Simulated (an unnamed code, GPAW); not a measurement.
# Geometry or basis: what sets the conductance of propane-1,3-diamine between two Ir chains, part 2 of 4

Wanted: T(E) of propane-1,3-diamine between two Ir chains at a relaxed geometry in two programs, beside the unrelaxed structure.

GPAW 26.7.0 and the unnamed code; unnamed-code plane waves; relaxation of the junction with the lead ends held; PAW set soft_1 (the session's first sound run).

So far. Step 2 (Relaxation): The relaxation lowered the energy of the cell by 2.10 eV.

### 3. Plane waves, PBE

Plane waves give the reference curve, free of the bias of atom-centred orbitals.

This step: unnamed-code plane waves; Landauer transmission by layers, zero bias; PAW set soft_1 (unnamed code).

File input.yaml:

```yaml
crystal:
  lattice:
    - [10.0002806913, 0.0, 0.0]
    - [0.0, 9.0, 0.0]
    - [0.0, 0.0, 42.9796341197]
  atoms:
    - { symbol: Ir, position: [0.5, 0.5, 0.0267568588] }
    - { symbol: Ir, position: [0.5, 0.5, 0.0802705763] }
    - { symbol: Ir, position: [0.5, 0.5, 0.1337842938] }
    - { symbol: Ir, position: [0.5, 0.5, 0.1872980114] }
    - { symbol: Ir, position: [0.5, 0.5, 0.2408117289] }
    - { symbol: Ir, position: [0.5, 0.5, 0.2943254464] }
    - { symbol: Ir, position: [0.3622353893, 0.4995659565, 0.3375614442] }
    - { symbol: Ir, position: [0.4187106976, 0.5002069486, 0.3885148632] }
    - { symbol: H, position: [0.2881204928, 0.4096274659, 0.4392792997] }
    - { symbol: H, position: [0.2890784945, 0.5915656309, 0.4392973427] }
    - { symbol: "N", position: [0.3502909215, 0.5001922842, 0.4398103221] }
    - { symbol: H, position: [0.4953307838, 0.4010924327, 0.4686782458] }
    - { symbol: H, position: [0.4964845787, 0.5972279902, 0.468669891] }
    - { symbol: C, position: [0.4306758441, 0.4996348687, 0.4694690865] }
    - { symbol: H, position: [0.2802807412, 0.4025163762, 0.4999873936] }
    - { symbol: H, position: [0.2813579832, 0.5989357348, 0.4999647022] }
    - { symbol: C, position: [0.3467505634, 0.5002791047, 0.4999744746] }
    - { symbol: C, position: [0.4307012593, 0.4997999961, 0.5304785829] }
    - { symbol: H, position: [0.4963893185, 0.5974982236, 0.5312634112] }
    - { symbol: H, position: [0.4954924827, 0.4013644362, 0.5312640433] }
    - { symbol: "N", position: [0.3503921148, 0.500258245, 0.5601395337] }
    - { symbol: H, position: [0.289080877, 0.5915392619, 0.5606711778] }
    - { symbol: H, position: [0.2883408277, 0.4096001632, 0.5606840996] }
    - { symbol: Ir, position: [0.4186595303, 0.5000376413, 0.6114520763] }
    - { symbol: Ir, position: [0.362331166, 0.5004079102, 0.6624272768] }
    - { symbol: Ir, position: [0.5, 0.5, 0.7056745536] }
    - { symbol: Ir, position: [0.5, 0.5, 0.7591882711] }
    - { symbol: Ir, position: [0.5, 0.5, 0.8127019886] }
    - { symbol: Ir, position: [0.5, 0.5, 0.8662157062] }
    - { symbol: Ir, position: [0.5, 0.5, 0.9197294237] }
    - { symbol: Ir, position: [0.5, 0.5, 0.9732431412] }
kpoints:
  mp_grid: { grid: [1, 1, 2] }
hamiltonian:
  xc: pbe
  pseudopotentials: { kind: paw, paw: { folder: soft_1 } }
scf:
  occupations: { method: fermi_dirac, width: 0.1 }
output:
  transmission:
    leads: [[0, 1]]
    e_range: [-2, 2]
    de: 0.025
    kmesh: [1, 1]
    reduced_basis: true
  write_potential: true
  write_density: true
  volumetric_format: npy
  elf: true
```

Started as:

```sh
dft run input.yaml --threads 4 --pin off --max-ram 8192MiB --backend cpu --events-out ev --progress --plain --runs-dir out
```

Numbers of over 12 decimals in the logs are rounded to 6 here.

The program printed:

```text
[...]
Crystal: 31 atoms, lattice volume = 3868.276 Å³
Basis set: ecut = 420 eV, 75693 PW (Γ)
Bands: 183, of which v1, the nominal top of the filled ones, is band 152 counted from 1 (151 counted from 0)
Symmetry: 1 space group operations
[...]
k-points: 2
[...]
SCF iter   1: F=—  HF=-192623.838314 eV  |F-HF|=—  |Δ(HF+E_count)|=         —  Δρ=3.15e-2  dr2=7.70e1  ethr=3.10e-3  ⟨swp⟩=6.0  Hψ=1410  notcnv=0  defer=6
[...]
SCF iter  13: F=-192611.821587 eV  HF=-192611.821587 eV  |F-HF|=2.29e-8  |Δ(HF+E_count)|=   1.98e-7  Δρ=1.19e-6  dr2=7.06e-8  ethr=3.29e-11  ⟨swp⟩=17.0  Hψ=1201  notcnv=0
SCF 1 converged in 13 iterations: F = -192611.821587 eV  dr2 = 7.06e-8
[...]
transmission: 54 of 324 steps passed
transmission: 108 of 324 steps passed
[...]
transmission: 324 of 324 steps passed
WARN: The output density's exchange-correlation potential varies sharply where the density is thin. Do not read a vacuum level from v_tot or v_xc, or from such a field of the output density. On a cell that repeats whose density bears no net charge and no dipole along the vacuum's axis use v_es (v_loc + v_h of the components); under efield.dipole_correction with no amplitude use v_es + v_field, which holds any externa [...]
SCF converged after 13 iterations
Free energy (F): -192611.821587 eV
[...]
Internal energy: -192610.241626 eV  (E = F + TS)
E sigma→0 (E₀):  -192611.031607 eV
Entropy (-TS):   -1.579961 eV (-50.966 meV/atom)
Fermi energy:    -3.065583 eV
[...]
--- Band table (eV) ---
  k-point 0: bands = [... 148 lower, -3.2170, -3.1524, -3.1410, -3.0789, -3.0450, -3.0441, -3.0391, -2.9210, ... 27 higher]
  k-point 1: bands = [... 148 lower, -3.2248, -3.1521, -3.1413, -3.0791, -3.0463, -3.0440, -3.0385, -2.9243, ... 27 higher]
--- Transmission ---
  basis      : 795 plane waves across, 54 finite elements along
  points     : 1, standing for a mesh of 1 x 1
  filling    : by the input's occupations and mesh, since the crystals that have channels conduct as metals do. If one of these is a semiconductor, that mesh has misplaced its level
  energies   : 161 from -2.000000 to 2.000000 eV about the Fermi level, 0.025000 eV apart; the leads are filled to 0.000000 eV, and channels, transmission and decay are at 0.000000 eV
  crystal 0  : Ir1, at the sites [0, 1], period 2.3000 Å, over 27.60 Å; its Hamiltonian steps by up to 14.3 meV
    offset         : up to 0.0000 Å between an atom of the period and one for which it stands
    filled         : 2.6 meV over the level at which it is neutral
    channels       : 6.000000e0 a spin
    conductance    : 4.9996e14 S/m² at 300 K; may be off by some 0.0 % by where its bands' edges are placed, 0.3 % from the distance to neutral
  junction   : crystal 0 to crystal 0, 0.70 to 41.38 Å
    transmission   : 9.580276e-3 a spin
    error estimate : 2.998573e-6 a spin from the reduction of the transverse basis, at the most 4.579568e-4 at -1.125000 eV
    conductance    : 8.9452e11 S/m² at 300 K (8.9328e11 on every other energy)
    error estimate : 0.1 % from the energy spacing and 0.0 % from band edges of the leads and from resonances (wavevectors taken as independent; lower de), 0.0 % from the reduction of the transverse basis, 7.9 % from the steps of its leads' Hamiltonians or their offsets (lay more layers), 0.5 % from the distance to neutral
    resistance     : 1.1159e0 Ω µm² beyond half of each lead's own
```

The job ended after 5.1 min (4 threads of Arm Neoverse V1, shared host; peak memory 6.4 GiB).

In the SCF lines HF is the Harris–Foulkes energy and dr2 the Hartree energy of the density residual, in eV; the loop may stop once dr2 is under the threshold and the program's other checks hold. Hψ counts applications of the Hamiltonian.

This step gave:

```yaml
lead_level: 0 eV from the Fermi level
transmission_at_the_fermi_level_one_spin: 0.009580
open_channels_of_the_lead_at_the_fermi_level_one_spin: 6
step_of_the_potential_along_the_lead: 14.3 meV
offset_of_the_lead: 0 Å
filling_of_the_lead_less_its_bulk_value_in_size: 2.6 meV
conductance: 0.01039 G₀
```

One spin. Transmission, zone mean against energy, zero at the Fermi level:

| energy (eV) | transmission, zone mean |
| --- | --- |
| -2.000 | 2.0e-4 |
| -1.900 | 0.00273 |
| -1.800 | 0.00159 |
| -1.700 | 0.00105 |
| -1.600 | 9.7e-4 |
| -1.500 | 9.5e-4 |
| -1.400 | 6.9e-4 |
| -1.300 | 5.7e-4 |
| -1.200 | 4.8e-4 |
| -1.125 | 0.0481 |
| -1.100 | 5.7e-4 |
| -1.000 | 2.0e-4 |
| -0.900 | 4.8e-4 |
| -0.800 | 5.1e-4 |
| -0.700 | 7.3e-4 |
| -0.600 | 0.00142 |
| -0.500 | 0.00340 |
| -0.400 | 0.00794 |
| -0.300 | 0.0132 |
| -0.200 | 0.0133 |
| -0.100 | 0.0107 |
| 0.000 | 0.00958 |
| 0.100 | 0.0192 |
| 0.200 | 0.0240 |
| 0.300 | 0.0231 |
| 0.400 | 0.0214 |
| 0.500 | 0.0200 |
| 0.600 | 0.0190 |
| 0.700 | 0.0181 |
| 0.800 | 0.0169 |
| 0.900 | 0.0146 |
| 1.000 | 0.0114 |
| 1.100 | 0.0127 |
| 1.200 | 0.0151 |
| 1.300 | 0.0184 |
| 1.400 | 0.0228 |
| 1.500 | 0.0283 |
| 1.600 | 0.0347 |
| 1.700 | 0.0419 |
| 1.800 | 0.0526 |
| 1.900 | 0.0809 |
| 2.000 | 0.244 |

One spin. Open channels, zone mean against energy, zero at the Fermi level:

energy (eV), open channels, zone mean and a bar from the least value:
```
   -2.000       3.00 ########
   -1.800       4.00 ###############
   -1.600       4.00 ###############
   -1.400       6.00 ##############################
   -1.200       6.00 ##############################
   -1.000       2.00 
   -0.800       6.00 ##############################
   -0.600       6.00 ##############################
   -0.400       6.00 ##############################
   -0.200       6.00 ##############################
    0.000       6.00 ##############################
    0.200       4.00 ###############
    0.400       4.00 ###############
    0.600       4.00 ###############
    0.800       4.00 ###############
    1.000       3.00 ########
    1.200       3.00 ########
    1.400       3.00 ########
    1.600       3.00 ########
    1.800       3.00 ########
    2.000       3.00 ########
```

Crystal 0, spin -, k parallel (0, 0); distinct values, listed up to 1.5 1/Å. Im kz of the slowest decaying states against energy, zero at the Fermi level:

| energy (eV) | decay 1 (Å⁻¹) | decay 2 (Å⁻¹) | decay 3 (Å⁻¹) | decay 4 (Å⁻¹) |
| --- | --- | --- | --- | --- |
| -2.000 | 0.0713 | 0.552 | 0.553 | 1.32 |
| -1.800 | 0.450 | 0.450 | 1.30 | 1.31 |
| -1.600 | 0.307 | 0.307 | 1.28 | 1.29 |
| -1.400 | 1.26 | 1.27 | 1.33 | 1.44 |
| -1.200 | 1.24 | 1.25 | 1.31 | 1.42 |
| -1.000 | 7.4e-4 | 7.7e-4 | 1.22 | 1.23 |
| -0.800 | 1.20 | 1.21 | 1.27 | 1.38 |
| -0.600 | 1.18 | 1.19 | 1.25 | 1.36 |
| -0.400 | 1.15 | 1.17 | 1.23 | 1.34 |
| -0.200 | 1.13 | 1.15 | 1.21 | 1.32 |
| 0.000 | 1.11 | 1.12 | 1.19 | 1.30 |
| 0.200 | 0.243 | 1.08 | 1.10 | 1.16 |
| 0.400 | 0.367 | 1.06 | 1.08 | 1.14 |
| 0.600 | 0.451 | 0.451 | 1.04 | 1.05 |
| 0.800 | 0.515 | 0.515 | 1.01 | 1.03 |
| 1.000 | 0.0931 | 0.567 | 0.567 | 0.985 |
| 1.200 | 0.197 | 0.611 | 0.611 | 0.960 |
| 1.400 | 0.258 | 0.648 | 0.933 | 0.952 |
| 1.600 | 0.303 | 0.681 | 0.907 | 0.926 |
| 1.800 | 0.340 | 0.710 | 0.879 | 0.900 |
| 2.000 | 0.371 | 0.735 | 0.735 | 0.852 |

Crystal 0, spin -, k parallel (0, 0). Re kz of states that move upwards against energy, zero at the Fermi level:

| energy (eV) | channel 1 (Å⁻¹) | channel 2 (Å⁻¹) | channel 3 (Å⁻¹) | channel 4 (Å⁻¹) | channel 5 (Å⁻¹) | channel 6 (Å⁻¹) |
| --- | --- | --- | --- | --- | --- | --- |
| -2.0000 | -0.683 | -0.683 | 0.705 | - | - | - |
| -1.7500 | -0.643 | -0.642 | 0.284 | 0.726 | - | - |
| -1.5000 | -0.603 | -0.603 | 0.410 | 0.748 | - | - |
| -1.2500 | -0.565 | -0.565 | 0.333 | 0.334 | 0.507 | 0.770 |
| -1.0000 | 0.588 | 0.794 | - | - | - | - |
| -0.7500 | -0.490 | -0.490 | 0.658 | 0.679 | 0.679 | 0.821 |
| -0.5000 | -0.454 | -0.454 | 0.719 | 0.825 | 0.825 | 0.853 |
| -0.2500 | -0.418 | -0.418 | 0.767 | 0.896 | 0.982 | 0.982 |
| 0.0000 | -0.382 | -0.382 | 0.804 | 0.949 | 1.21 | 1.21 |
| 0.2500 | -0.346 | -0.346 | 0.833 | 1.01 | - | - |
| 0.5000 | -0.309 | -0.309 | 0.857 | 1.09 | - | - |
| 0.7500 | -0.273 | -0.273 | 0.879 | 1.19 | - | - |
| 1.0000 | -0.235 | -0.235 | 0.900 | - | - | - |
| 1.2500 | -0.196 | -0.196 | 0.920 | - | - | - |
| 1.5000 | -0.155 | -0.155 | 0.939 | - | - | - |
| 1.7500 | -0.110 | -0.110 | 0.959 | - | - | - |
| 2.0000 | -0.0525 | -0.0525 | 0.978 | - | - | - |

The electrostatic potential energy of an electron (with the applied field's), less the Fermi level, planar mean oscillates, so the rows of the table below give means over windows of 2.24 Å about each position, cut where the curve ends. Its first 14 maxima inside the range that stand out by 2 % of the span (Å: eV): 2.2: 5.31, 4.6: 5.30, 6.9: 5.26, 9.3: 5.17, 11.5: 5.00, 13.6: 4.15, 15.5: 4.39, 17.8: 3.59, 19.5: 2.45, 20.9: 2.35, 22.1: 2.35, 23.4: 2.45, 25.2: 3.59, 27.5: 4.39. Its first 14 minima: 1.2: 3.62, 3.4: 3.59, 5.8: 3.59, 8.1: 3.52, 10.3: 3.42, 12.7: 3.08, 14.5: 2.88, 16.9: 2.52, 19.0: 1.88, 20.1: 1.52, 21.5: 1.47, 22.8: 1.52, 24.0: 1.89, 26.1: 2.52.

The electrostatic potential energy of an electron (with the applied field's), less the Fermi level, planar mean by z; means over each step:

| z (Å) | electrostatic potential energy of an electron (with the applied field's), less the Fermi level, planar mean (eV) |
| --- | --- |
| 1.12 | 4.44 |
| 3.36 | 4.42 |
| 5.60 | 4.41 |
| 7.84 | 4.35 |
| 10.08 | 4.24 |
| 12.32 | 3.96 |
| 14.56 | 3.61 |
| 16.80 | 3.21 |
| 19.04 | 2.42 |
| 21.28 | 1.98 |
| 23.52 | 2.12 |
| 25.76 | 3.09 |
| 28.00 | 3.61 |
| 30.24 | 3.79 |
| 32.48 | 4.21 |
| 34.72 | 4.34 |
| 36.96 | 4.40 |
| 39.20 | 4.43 |
| 41.44 | 4.45 |

The valence density, planar mean oscillates, so the rows of the table below give means over windows of 2.24 Å about each position, cut where the curve ends. Its first 14 maxima inside the range that stand out by 2 % of the span (Å: e/Å³): 1.2: 0.162, 3.4: 0.162, 5.8: 0.160, 8.1: 0.163, 10.3: 0.162, 12.7: 0.162, 14.5: 0.164, 16.7: 0.166, 19.0: 0.0753, 20.1: 0.0628, 21.5: 0.0627, 22.8: 0.0628, 24.0: 0.0753, 26.3: 0.166. Its first 14 minima: 2.2: 0.0253, 4.6: 0.0250, 6.9: 0.0252, 9.3: 0.0252, 11.5: 0.0255, 13.6: 0.0421, 15.7: 0.0297, 17.9: 0.0149, 19.5: 0.0410, 20.9: 0.0396, 22.1: 0.0395, 23.4: 0.0410, 25.1: 0.0149, 27.3: 0.0296.

Valence density, planar mean against z; means over each step:

```csv
z (Å),"valence density, planar mean (e/Å³)"
1.12,0.0837
3.36,0.0836
5.60,0.0836
7.84,0.0836
10.08,0.0836
12.32,0.0854
14.56,0.0881
16.80,0.0837
19.04,0.0489
21.28,0.0492
23.52,0.0553
25.76,0.0794
28.00,0.0872
30.24,0.0893
32.48,0.0838
34.72,0.0836
36.96,0.0835
39.20,0.0833
41.44,0.0832
```

ELF in the ca plane at fractional y = 0.500, with atoms of Ir and N and C within 0.2 Å of it. It is the smooth field of the valence electrons, not physical close to the nuclei.

Ten even steps from '0' (0.00) to '9' (0.92), each cell a mean:
```
00000000000000000000000000000000000000000000
00000000000000000000000000000000000000000000
00000000000000000000000000000000000000000000
00000000000000000000000000000000000000000000
00000000000000000000000000000000000000000000
00000000000000000000000000000000000000000000
11001111100000000000000000000000000000000000
22111222100000011110000000000000000000001111
33222333210000122221000000000000000000011222
33323443210001233321000011110000111000012333
53346664222122234332000024420001343100012344
64356564333332245432100147741003676200012455
54456554343343356642132255453234555323213566
43445544455544465652587762178678305778724655
23443443455654565642896896699579858868942555
22333333565643446523761575585037757624842465
11112112456533444421466752145555214776521344
00000001234322344310146630025763002565201344
00000001122221223210013310013432001232000233
00000000112111112100000100001110000010000111
00000000011100000000000000000000000000000000
00000000000000000000000000000000000000000000
00000000000000000000000000000000000000000000
00000000000000000000000000000000000000000000
```
Columns run along c (16.0 Å, from fractional 0.25 to 0.63 of the cell), rows up along a (10.0 Å). Atoms in or near the plane, at fractional coordinates: Ir at (0.29, 0.50), Ir at (0.34, 0.36), Ir at (0.39, 0.42), N at (0.44, 0.35), C at (0.47, 0.43), C at (0.50, 0.35), C at (0.53, 0.43), N at (0.56, 0.35), Ir at (0.61, 0.42).

Valence density in the ca plane at fractional y = 0.500, with atoms of Ir and N and C within 0.2 Å of it. It is the smooth field of the valence electrons, not physical close to the nuclei.

Ten steps, logarithmic in the rise over the least value, from '0' (0.0 e/Å³) to '9' (9.2 e/Å³), each cell a mean:
```
00000000000000000000000000000000000000000000
00000000000000000000000000000000000000000000
00000000000000000000000000000000000000000000
00000000000000000000000000000000000000000000
00000000000000000000000000000000000000000000
00000000000000000000000000000000000000000000
00000000000000000000000000000000000000000000
00000000000000000000000000000000000000000000
00000000000000000000000000000000000000012221
00011000000000000000000000000010000001235543
11222110000122110001221000011222110011368885
23455421001244321123442100124554322222479997
35788742122456532235654221236897533444479986
56899853445566654456665544348999656787557764
56899744677665666666666776447998657998644432
54677534677644456654446776435776458999632211
33333223566532345643224665322333336887421000
21111111244211124431112443111111123443210000
10000000111100012210001111000000011111100000
00000000000000000000000000000000000000000000
00000000000000000000000000000000000000000000
00000000000000000000000000000000000000000000
00000000000000000000000000000000000000000000
00000000000000000000000000000000000000000000
```
Columns run along c (16.0 Å, from fractional 0.36 to 0.73 of the cell), rows up along a (10.0 Å). Atoms in or near the plane, at fractional coordinates: Ir at (0.39, 0.42), N at (0.44, 0.35), C at (0.47, 0.43), C at (0.50, 0.35), C at (0.53, 0.43), N at (0.56, 0.35), Ir at (0.61, 0.42), Ir at (0.66, 0.36), Ir at (0.71, 0.50).

Electrostatic potential energy in the ca plane at fractional y = 0.500, with atoms of Ir and N and C within 0.2 Å of it. With pseudopotentials it is smooth inside the atoms' cores, unlike the true potential.

Values in eV, 13 rows by 16 columns, each cell a mean:
```
  2   2   2   2   2   2   1   1   1   0   0   0   0   0   0   1
  2   2   2   2   2   2   1   1   1   0   0   0   0   0   1   1
  2   2   2   2   2   2   2   1   1   0   0   0   0   0   1   1
  2   2   2   2   2   2   2   1   1   0   0   0   0   0   1   1
 -1   0  -1  -2   1   2   2   1   1   0   0   0   0   0   0   1
-35 -24 -26 -34  -2   2   0  -1   0   0  -1  -1  -1  -1   0   0
-58 -43 -45 -56  -8  -3 -22 -31  -3  -3 -24  -6 -12 -20  -1  -7
-22 -14 -15 -24 -41 -37 -45 -56 -10 -23 -50 -23 -30 -42 -20 -18
  1   1   1  -4 -50 -46 -18 -24 -16 -45 -10 -41 -26 -15 -48  -8
  2   2   2   0 -13 -11   0   0  -3  -8  -2  -8  -5  -3  -9  -1
  2   2   2   1   0   1   2   1   0  -1  -1  -1  -1  -1  -1   0
  2   2   2   2   2   2   2   1   0   0   0   0   0   0   0   1
  2   2   2   2   2   2   1   1   1   0   0   0   0   0   0   1
```
Columns run along c (16.0 Å, from fractional 0.23 to 0.60 of the cell; values clipped at the 3rd and 97th percentile), rows up along a (10.0 Å). Atoms in or near the plane, at fractional coordinates: Ir at (0.24, 0.50), Ir at (0.29, 0.50), Ir at (0.34, 0.36), Ir at (0.39, 0.42), N at (0.44, 0.35), C at (0.47, 0.43), C at (0.50, 0.35), C at (0.53, 0.43), N at (0.56, 0.35).

The largest of the program's own error estimates on the conductance is 7.9 %. T at the Fermi level is 0.00958 of 6 open channels a spin, without spin-orbit coupling, which is large for these atoms.

(Part 2 of 4 ends here.)

[Logs are printed without paths, hosts, clocks, repeated set-up lines and the standing remarks that a program may print on its own settings, such as how far it seeks lower states.]

[Hosts, paths, dates, database ids (printed as entryN), source tags and the programs' standing remarks are cut or masked in the printed files.]
